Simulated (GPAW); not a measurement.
GaS (GaSe-type monolayer), treated twice.

The cell holds 4 atoms: 2 Ga and 2 S. Its edges and angles: a = 3.550 Å, b = 3.550 Å, c = 15.300 Å, α = 90.0°, β = 90.0°, γ = 120.0°. Vacuum lies along c.

```xyz
4
Lattice="3.5497 0.0000 0.0000 -1.7748 3.0741 0.0000 0.0000 0.0000 15.3000" Properties=species:S:1:pos:R:3
Ga    0.0000    2.0494    8.8600
Ga    0.0000    2.0494    6.4400
S     1.7748    1.0247    9.9541
S     1.7748    1.0247    5.3459
```

The structure was relaxed with LDA. The runs that relaxed it are not among those shown.

The first (GPAW, one-shot HSE06 on LDA, PAW, 9×9×1 mesh, static) moved the gap on the mesh from 2.49 eV to 3.42 eV.

Q: What gap does the second give (GPAW, one-shot PBE0 on LDA, PAW, 9×9×1 mesh, static)?

4.10 eV, that is +0.68 eV from the first. A hybrid holds a fixed share of exchange, and no screening is computed.

Measured cost of this study's runs, whether or not they are used above (GPAW, GaS, 4 atoms, cutoff 450 eV), all on 8 MPI ranks of Arm Neoverse V1, shared host:

| run | level | k-mesh | wall time |
| --- | --- | --- | --- |
| SCF | LDA | 12×12×1 | 6.5 s |
| hybrid levels | HSE06 on LDA | 9×9×1 | 4 s |
| hybrid levels | PBE0 on LDA | 9×9×1 | 4.5 s |

Each time is that of one step. Some steps read the files of earlier runs, which need not all be listed here.

[Paths, hosts, dates, memory and timing lines, banners, echoed tables and standing remarks are left out of the program output.]

[Logs are printed without paths, hosts, clocks, repeated set-up lines and the standing remarks that a program may print on its own settings, such as how far it seeks lower states.]

[Runs of the session that timed out or met a known fault of the program may be left out.]

[Hosts, paths, dates, database ids (printed as entryN), source tags and the programs' standing remarks are cut or masked in the printed files.]
